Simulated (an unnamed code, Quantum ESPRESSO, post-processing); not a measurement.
# Au(100), 5 layers: capacitance across a vacuum gap, part 4 of 6

Aim: potential against charge for Au(100), 5 layers facing a metal electrode, and the capacitance that follows.

Quantum ESPRESSO 7.5; plane-wave DFT, PBE, GBRV ultrasoft pseudopotentials; geometry by the unnamed code with PAW datasets.

So far. Step 6 (Ground state: charge 0.0125 e): The electrode's potential over the Fermi level goes from 5.100 to 6.583 eV, the far face's from 5.058 to 5.053 eV. Step 7 (Self-consistent run: charge 0.025 e): The electrode's potential over the Fermi level goes from 6.583 to 8.079 eV, the far face's from 5.053 to 5.047 eV.

## Step 8: Ground state: charge 0.0499 e

Contents of q5.in:

```
&control
  prefix = 'q5'
  outdir = './out'
  pseudo_dir = './pseudo'
  calculation = 'scf'
  tprnfor = .true.
/
&system
  ibrav = 0
  nat = 5
  ntyp = 1
  ecutwfc = 40
  ecutrho = 200
  occupations = 'smearing'
  smearing = 'mv'
  degauss = 0.02
  assume_isolated = 'esm'
  esm_bc = 'bc3'
  tot_charge = 0.0499
/
&electrons
  conv_thr = 1e-08
  mixing_beta = 0.4
  electron_maxstep = 120
  mixing_mode = 'local-TF'
  startingpot = 'file'
/
ATOMIC_SPECIES
  Au  196.9666  au_pbe_v1.uspp.F.UPF
CELL_PARAMETERS angstrom
  2.88499566720000 0.00000000000000 0.00000000000000
  0.00000000000000 2.88499566720000 0.00000000000000
  0.00000000000000 0.00000000000000 23.16000000000000
ATOMIC_POSITIONS crystal
  Au  0.000000000000 0.000000000000 -0.159123899043
  Au  0.500000000000 0.500000000000 -0.071040997543
  Au  0.000000000000 0.000000000000 0.017041904057
  Au  0.500000000000 0.500000000000 0.110150431208
  Au  0.000000000000 0.000000000000 0.202301791962
K_POINTS automatic
  8 8 1 0 0 0
```

Command:

```console
$ cp -r out/q4.save out/q5.save
$ OMP_NUM_THREADS=1 mpirun -n 4 pw.x -nk 4 -in q5.in > q5.out
```

What it wrote:

```text
[banner, memory and clock lines left out]
Program PWSCF v.7.5 starts
[...]
Message from routine setup:
[...]
number of electrons       =        54.95
     number of Kohn-Sham states=           33
     kinetic-energy cutoff     =      40.0000  Ry
     charge density cutoff     =     200.0000  Ry
[...]
number of k points=    15  Marzari-Vanderbilt smearing, width (Ry)=  0.0200
[...]
Dense  grid:    62253 G-vectors     FFT dimensions: (  25,  25, 200)
[...]
The initial density is read from file :
[...]
negative rho (up, down):  7.153E-05 0.000E+00
     Starting wfcs are   45 randomized atomic wfcs
[...]
negative rho (up, down):  2.301E-04 0.000E+00
[...]
estimated scf accuracy    <       1.13349777 Ry
[...]
negative rho (up, down):  1.290E-03 0.000E+00
[...]
estimated scf accuracy    <       0.53502745 Ry
[...]
negative rho (up, down):  1.088E-03 0.000E+00
[...]
estimated scf accuracy    <       0.01314205 Ry
[...]
negative rho (up, down):  3.825E-04 0.000E+00
[...]
estimated scf accuracy    <       0.00543597 Ry
[...]
negative rho (up, down):  1.375E-05 0.000E+00
[...]
estimated scf accuracy    <       0.00205156 Ry
[...]
negative rho (up, down):  3.002E-07 0.000E+00
[...]
estimated scf accuracy    <       0.00147512 Ry
[...]
negative rho (up, down):  1.069E-07 0.000E+00
[...]
estimated scf accuracy    <       0.00098661 Ry
[...]
negative rho (up, down):  9.786E-08 0.000E+00
[...]
estimated scf accuracy    <       0.00132790 Ry
[...]
negative rho (up, down):  5.742E-08 0.000E+00
[...]
estimated scf accuracy    <       0.00099341 Ry
[...]
negative rho (up, down):  1.489E-07 0.000E+00
[...]
estimated scf accuracy    <       0.00045137 Ry
[...]
negative rho (up, down):  4.336E-08 0.000E+00
[...]
estimated scf accuracy    <       0.00009554 Ry
[...]
negative rho (up, down):  1.981E-08 0.000E+00
[...]
estimated scf accuracy    <       0.00009630 Ry
[...]
negative rho (up, down):  3.296E-07 0.000E+00
[...]
estimated scf accuracy    <       0.00008097 Ry
[...]
negative rho (up, down):  4.177E-06 0.000E+00
[...]
estimated scf accuracy    <       0.00020959 Ry
[...]
negative rho (up, down):  3.732E-08 0.000E+00
[...]
estimated scf accuracy    <       0.00261206 Ry
[...]
negative rho (up, down):  1.251E-08 0.000E+00
[...]
estimated scf accuracy    <       0.00022743 Ry
[...]
negative rho (up, down):  2.193E-07 0.000E+00
[...]
estimated scf accuracy    <       0.00001751 Ry
[...]
negative rho (up, down):  3.017E-07 0.000E+00
[...]
estimated scf accuracy    <       0.00023874 Ry
[...]
negative rho (up, down):  8.520E-06 0.000E+00
[...]
estimated scf accuracy    <       0.00000394 Ry
[...]
negative rho (up, down):  3.354E-05 0.000E+00
[...]
estimated scf accuracy    <       0.00000221 Ry
[...]
negative rho (up, down):  4.413E-05 0.000E+00
[...]
estimated scf accuracy    <       0.00000043 Ry
[...]
negative rho (up, down):  4.388E-05 0.000E+00
[...]
estimated scf accuracy    <       0.00000041 Ry
[...]
negative rho (up, down):  5.683E-05 0.000E+00
[...]
estimated scf accuracy    <       0.00000022 Ry
[...]
negative rho (up, down):  7.185E-05 0.000E+00
[...]
estimated scf accuracy    <       0.00000001 Ry
[...]
negative rho (up, down):  7.569E-05 0.000E+00
[...]
the Fermi energy is   -11.0835 ev
!    total energy              =    -574.84377809 Ry
     estimated scf accuracy    <          5.6E-09 Ry
     smearing contrib. (-TS)   =      -0.00109722 Ry
     internal energy E=F+TS    =    -574.84268086 Ry
[...]
one-electron contribution =  -45332.98137497 Ry
     hartree contribution      =   22681.95908761 Ry
     xc contribution           =    -311.09385559 Ry
     ewald contribution        =   22387.27346208 Ry
     convergence has been achieved in  25 iterations
     negative rho (up, down):  7.569E-05 0.000E+00
[...]
Total force =     0.023332     Total SCF correction =     0.000314
[...]
```

Read from the output:

* Fermi energy: -11.08 eV
* vacuum line at the lower end of the cell, over the Fermi level: 5.042 eV
* slope of the potential above: 1.086 eV/Å
* vacuum line at the upper end of the cell, over the Fermi level: 11.08 eV

The electrode's potential over the Fermi level goes from 8.079 to 11.084 eV, the far face's from 5.047 to 5.042 eV.

Gauss's law asks for a slope of 180.95 q/A = 1.085 eV/Å in the gap; the run gives 1.086.

Each curve counts from the Fermi level of its own run.

The potential energy (potential at -0.025 e) oscillates, so the rows of the table below give means over windows of 1 Å about each position, cut where the curve ends. Its maxima inside the range that stand out by 2 % of the span (Å: eV): -3.7: -0.994, -2.7: -1.34, -1.6: -1.45, -0.6: -1.47, 0.3: -1.37, 1.5: -0.523, 2.5: -1.32, 3.6: -0.557, 4.8: -0.942, 6.8: 4.56. Its minima: -4.0: -1.59, -3.2: -2.00, -2.1: -2.38, -1.2: -2.39, -0.1: -2.33, 0.8: -2.17, 2.1: -2.15, 3.0: -2.19, 4.2: -1.82, 5.1: -1.55.

The runs together. Potential energy against z; means over each step:

```csv
z (Å),potential at -0.025 e (eV),potential at -0.0125 e (eV),potential at 0 e (eV),potential at 0.0125 e (eV),potential at 0.025 e (eV),potential at 0.0499 e (eV)
-11,5.05,5.06,5.06,5.05,5.05,5.04
-10,5.05,5.06,5.06,5.05,5.05,5.04
-9,5.05,5.06,5.06,5.05,5.05,5.04
-8,5.05,5.06,5.06,5.05,5.05,5.04
-7,5.04,5.05,5.05,5.04,5.04,5.03
-6,4.92,4.93,4.93,4.93,4.92,4.92
-5,3.12,3.13,3.13,3.13,3.12,3.12
-4,-1.14,-1.14,-1.13,-1.14,-1.14,-1.14
-3,-1.65,-1.64,-1.64,-1.65,-1.65,-1.65
-2,-1.92,-1.91,-1.91,-1.92,-1.92,-1.92
-1,-1.92,-1.91,-1.92,-1.92,-1.92,-1.92
0,-1.86,-1.86,-1.86,-1.86,-1.86,-1.86
1,-1.53,-1.52,-1.52,-1.52,-1.52,-1.52
2,-1.54,-1.54,-1.54,-1.54,-1.53,-1.53
3,-1.65,-1.64,-1.64,-1.63,-1.63,-1.62
4,-1.23,-1.22,-1.21,-1.20,-1.19,-1.17
5,-1.07,-1.06,-1.05,-1.05,-1.04,-1.02
6,3.07,3.13,3.18,3.24,3.30,3.44
7,4.50,4.73,4.98,5.23,5.49,6.04
8,4.11,4.59,5.09,5.60,6.13,7.20
9,3.58,4.33,5.10,5.88,6.68,8.28
10,3.04,4.06,5.10,6.15,7.22,9.37
11,2.51,3.80,5.10,6.42,7.75,10.4
```

## Step 9: Potential against charge, and the capacitance

This step gave:

| Item | Value |
| --- | --- |
| mean capacitance (straight-line fit) | 1.618 μF/cm² |
| effective gap ε₀/C | 5.471 Å |

Electrode's potential less the Fermi level against charge of the slab:

```csv
charge of the slab (1e13 e/cm²),electrode's potential less the Fermi level (eV)
-3.00,2.18
-1.50,3.63
0.00,5.10
1.50,6.58
3.00,8.08
6.00,11.1
```

The differential capacitance by charge of the slab:

```csv
charge of the slab (1e13 e/cm²),differential capacitance (μF/cm²)
-2.25,1.66
-0.75,1.64
0.75,1.62
2.25,1.61
4.50,1.59
```

## Step 10: Self-consistent run: constant Fermi level -5.5 eV

GC-SCF turns the question round: the Fermi level is set (gcscf_mu, against the electrode) and the charge is found.

mu0.in is the input of step 8 with these lines changed:

```diff
@@ -1,3 +1,3 @@
 &control
-  prefix = 'q5'
+  prefix = 'mu0'
   outdir = './out'
@@ -18,10 +18,14 @@
   esm_bc = 'bc3'
-  tot_charge = 0.0499
+  lgcscf = .true.
+  gcscf_mu = -5.5
+  gcscf_conv_thr = 0.001
 /
 &electrons
-  conv_thr = 1e-08
-  mixing_beta = 0.4
-  electron_maxstep = 120
-  mixing_mode = 'local-TF'
-  startingpot = 'file'
+  conv_thr = 1e-09
+  mixing_beta = 0.2
+  electron_maxstep = 160
+  mixing_mode = 'TF'
+  diagonalization = 'rmm-davidson'
+  diago_rmm_conv = .false.
+  diago_full_acc = .true.
 /
```

Command:

```console
$ OMP_NUM_THREADS=1 mpirun -n 4 pw.x -nk 4 -in mu0.in > mu0.out
```

What it wrote:

```text
[banner, memory and clock lines left out]
Program PWSCF v.7.5 starts
[citation notice left out]

[...]
Message from routine iosys:
[...]
Message from routine setup:
[...]
bravais-lattice index     =            0
     lattice parameter (alat)  =       5.4519  a.u.
     unit-cell volume          =    1300.8448 (a.u.)^3
     number of atoms/cell      =            5
     number of atomic types    =            1
     number of electrons       =        55.00
     number of Kohn-Sham states=           34
     kinetic-energy cutoff     =      40.0000  Ry
     charge density cutoff     =     200.0000  Ry
     scf convergence threshold =      1.0E-09
     mixing beta               =       0.2000
     number of iterations used =            8  TF        mixing
     Exchange-correlation= SLA  PW   PBE  PBE
                           (   1   4   3   4   0   0   0)

     Effective Screening Medium Method
     Boundary Conditions: Vacuum-Slab-Metal
     total charge in unit cell        =   0.0000
     grid points for fit at edges     =        4

     >>>>> Grand-Canonical SCF is activated <<<<<
     Initial Total Charge  =     0.000000 e
     Target Fermi Energy   =    -5.500000 eV
     Thr. of Fermi Energy  =     0.001000 eV
     Wave-shift of Kerker  =     0.400000 bohr^-1
     Wave-shift of Hartree =     1.500000 bohr^-1
     Mixing Rate of Fermi  =     0.050000

[...]
PseudoPot. # 1 for Au read from file:
     ./pseudo/au_pbe_v1.uspp.F.UPF
     Pseudo is Ultrasoft + core correction, Zval = 11.0
     Generated by new atomic code, or converted to UPF format
     Using radial grid of  985 points,  7 beta functions with:
                l(1) =   0
                l(2) =   0
                l(3) =   1
                l(4) =   1
                l(5) =   2
                l(6) =   2
                l(7) =   3
     Q(r) pseudized with  6 coefficients,  rinner =    1.900   1.900   1.900
                                                       1.900   1.900   1.900
                                                       1.900

     atomic species   valence    mass     pseudopotential
     Au               11.00   196.96660     Au( 1.00)

      8 Sym. Ops. (no inversion) found

[...]
number of k points=    15  Marzari-Vanderbilt smearing, width (Ry)=  0.0200
[...]
Dense  grid:    62253 G-vectors     FFT dimensions: (  25,  25, 200)

     Smooth grid:    44381 G-vectors     FFT dimensions: (  24,  24, 180)

     Check: negative core charge=   -0.000006

     Initial potential from superposition of free atoms

     starting charge      54.9994, renormalised to      55.0000

     negative rho (up, down):  4.404E-05 0.000E+00
     Starting wfcs are   45 randomized atomic wfcs

     Self-consistent Calculation

     iteration #  1     ecut=    40.00 Ry     beta= 0.20
     Davidson diagonalization with overlap
     ethr =  1.00E-05,  avg # of iterations = 58.6

     negative rho (up, down):  6.618E-05 0.000E+00

     total energy              =    -574.91109678 Ry
     estimated scf accuracy    <       0.15432358 Ry

     total charge of GC-SCF    =       0.00204595 e
     the Fermi energy          =      -4.13967675 eV
                        (error :       1.36032325 eV)

     iteration #  2     ecut=    40.00 Ry     beta= 0.20
[...]
negative rho (up, down):  2.183E-04 0.000E+00

[...]
total energy              =    -574.83832724 Ry
     estimated scf accuracy    <       0.07865829 Ry

     total charge of GC-SCF    =       0.00506434 e
     the Fermi energy          =      -4.90280865 eV
                        (error :       0.59719135 eV)

     iteration #  3     ecut=    40.00 Ry     beta= 0.20
     RMM-DIIS diagonalization
[...]
negative rho (up, down):  2.144E-04 0.000E+00

[...]
total energy              =    -574.87351338 Ry
     estimated scf accuracy    <       0.00565753 Ry

     total charge of GC-SCF    =       0.00441143 e
     the Fermi energy          =      -5.72886650 eV
                        (error :       0.22886650 eV)

     iteration #  4     ecut=    40.00 Ry     beta= 0.20
     RMM-DIIS diagonalization
[...]
negative rho (up, down):  3.033E-04 0.000E+00

[...]
total energy              =    -574.87285560 Ry
     estimated scf accuracy    <       0.00296337 Ry

     total charge of GC-SCF    =       0.00384125 e
     the Fermi energy          =      -5.58734424 eV
                        (error :       0.08734424 eV)

     iteration #  5     ecut=    40.00 Ry     beta= 0.20
[...]
negative rho (up, down):  4.471E-04 0.000E+00

[...]
total energy              =    -574.87315324 Ry
     estimated scf accuracy    <       0.00066145 Ry

     total charge of GC-SCF    =       0.00413147 e
     the Fermi energy          =      -5.43732507 eV
                        (error :       0.06267493 eV)

     iteration #  6     ecut=    40.00 Ry     beta= 0.20
     RMM-DIIS diagonalization
[...]
negative rho (up, down):  4.443E-04 0.000E+00

[...]
total energy              =    -574.87362311 Ry
     estimated scf accuracy    <       0.00045765 Ry

     total charge of GC-SCF    =       0.00411165 e
     the Fermi energy          =      -5.53481426 eV
                        (error :       0.03481426 eV)

[...]
iteration # 24     ecut=    40.00 Ry     beta= 0.20
     RMM-DIIS diagonalization
[...]
negative rho (up, down):  1.627E-04 0.000E+00

[...]
total energy              =    -574.87346716 Ry
     estimated scf accuracy    <          2.5E-09 Ry

     total charge of GC-SCF    =       0.00343152 e
     the Fermi energy          =      -5.50071443 eV
                        (error :       0.00071443 eV)

     iteration # 25     ecut=    40.00 Ry     beta= 0.20
[...]
negative rho (up, down):  1.492E-04 0.000E+00

[...]
total energy              =    -574.87346913 Ry
     estimated scf accuracy    <          7.5E-09 Ry

     total charge of GC-SCF    =       0.00342783 e
     the Fermi energy          =      -5.50055347 eV
                        (error :       0.00055347 eV)

     iteration # 26     ecut=    40.00 Ry     beta= 0.20
     RMM-DIIS diagonalization
[...]
negative rho (up, down):  1.301E-04 0.000E+00

[...]
total energy              =    -574.87347427 Ry
     estimated scf accuracy    <          1.0E-09 Ry

     total charge of GC-SCF    =       0.00341868 e
     the Fermi energy          =      -5.50068258 eV
                        (error :       0.00068258 eV)

     iteration # 27     ecut=    40.00 Ry     beta= 0.20
     RMM-DIIS diagonalization
     c_bands:  2 eigenvalues not converged
[...]
negative rho (up, down):  6.657E-05 0.000E+00

[...]
End of self-consistent calculation

          k = 0.0000 0.0000 0.0000 (  5657 PWs)   bands (ev):

   -14.8071 -13.6918 -12.5189 -12.1199 -12.0298 -11.8277 -11.5300 -10.9959
   -10.4794 -10.2946  -9.8866  -9.8866  -9.2880  -9.2539  -9.2539  -9.0936
    -8.7933  -8.5231  -8.4987  -8.4987  -8.1750  -8.0388  -7.8593  -7.7194
    -7.7194  -7.4965  -7.4324  -7.3172  -7.3172  -5.6832  -4.3479  -1.3283
    -0.6307   0.0041

          k = 0.0000 0.1250 0.0000 (  5601 PWs)   bands (ev):

   -14.4636 -13.3926 -12.2890 -11.9208 -11.7941 -11.6252 -11.2998 -10.8318
   -10.3729 -10.1362  -9.9763  -9.8241  -9.7389  -9.3747  -9.3206  -8.8812
    -8.8292  -8.8058  -8.7802  -8.5426  -8.2172  -8.1068  -8.0885  -7.9462
    -7.6809  -7.6213  -7.5039  -7.3004  -7.0255  -5.0366  -3.4534  -1.0613
    -0.3332   0.1548

[...]
the Fermi energy is    -5.5006 ev

!    total energy              =    -574.87346001 Ry
     estimated scf accuracy    <          6.0E-10 Ry

!    total charge of GC-SCF    =       0.00337086 e
     smearing contrib. (-TS)   =      -0.00102113 Ry
     internal energy E=F+TS    =    -574.87243889 Ry

     The total energy is F=E-TS. E is the sum of the following terms:
     one-electron contribution =  -45355.50429004 Ry
     hartree contribution      =   22704.47306180 Ry
     xc contribution           =    -311.11331009 Ry
     ewald contribution        =   22387.27346208 Ry
     pot.stat. contrib. (-muN) =      -0.00136264 Ry

     convergence has been achieved in  27 iterations

     negative rho (up, down):  6.657E-05 0.000E+00

     Forces acting on atoms (cartesian axes, Ry/au):

     atom    1 type  1   force =     0.00000000    0.00000000   -0.01428464
     atom    2 type  1   force =     0.00000000    0.00000000   -0.00341303
     atom    3 type  1   force =     0.00000000    0.00000000    0.01814040
     atom    4 type  1   force =     0.00000000    0.00000000   -0.00015310
     atom    5 type  1   force =     0.00000000    0.00000000   -0.00049713

     Total force =     0.023346     Total SCF correction =     0.000166

[...]
```

Numbers from this step:

- Fermi energy: -5.501 eV
- charge found by GC-SCF: 0.003371 e
- vacuum line at the lower end of the cell, over the Fermi level: 5.054 eV
- slope of the potential above: 0.07335 eV/Å
- vacuum line at the upper end of the cell, over the Fermi level: 5.501 eV

The potential energy, planar mean oscillates, so the rows of the table below give means over windows of 1.04 Å about each position, cut where the curve ends. Its maxima inside the range that stand out by 2 % of the span (Å: eV): -3.7: -0.988, -2.7: -1.34, -1.6: -1.45, -0.6: -1.47, 0.3: -1.37, 1.5: -0.517, 2.5: -1.31, 3.6: -0.534, 4.8: -0.922. Its minima: -4.0: -1.59, -3.2: -2.00, -2.1: -2.38, -1.2: -2.39, -0.1: -2.33, 0.8: -2.17, 2.1: -2.14, 3.0: -2.18, 4.2: -1.79, 5.1: -1.53.

Electrostatic potential energy of an electron; zero at the Fermi level. Table of potential energy, planar mean by z; means over each step:

z (Å), potential energy, planar mean (eV) and a bar from the least value:
```
   -11.06       5.05 ############################
   -10.02       5.05 ############################
    -8.98       5.05 ############################
    -7.94       5.05 ############################
    -6.90       5.04 ############################
    -5.86       4.87 ############################
    -4.82       2.19 #################
    -3.78      -1.37 ##
    -2.74      -1.73 #
    -1.70      -1.95 
    -0.66      -1.88 
     0.38      -1.84 
     1.42      -1.22 ###
     2.46      -1.76 #
     3.50      -1.22 ###
     4.54      -1.35 ##
     5.58       0.96 ############
     6.62       4.78 ###########################
     7.66       5.19 #############################
     8.70       5.29 #############################
     9.74       5.37 ##############################
    10.78       5.44 ##############################
```

Gauss's law asks for a slope of 180.95 q/A = 0.073 eV/Å in the gap; the run gives 0.073.

[end of part 4 of 6]

[Logs are printed without paths, hosts, clocks, repeated set-up lines and the standing remarks that a program may print on its own settings, such as how far it seeks lower states.]

[Hosts, paths, dates, database ids (printed as entryN), source tags and the programs' standing remarks are cut or masked in the printed files.]

[Maps of the electrostatic potential energy from the unnamed code leave out the sawtooth potential of an applied field or a dipole correction, so their vacuum need not be flat; planar profiles and work functions include it.]
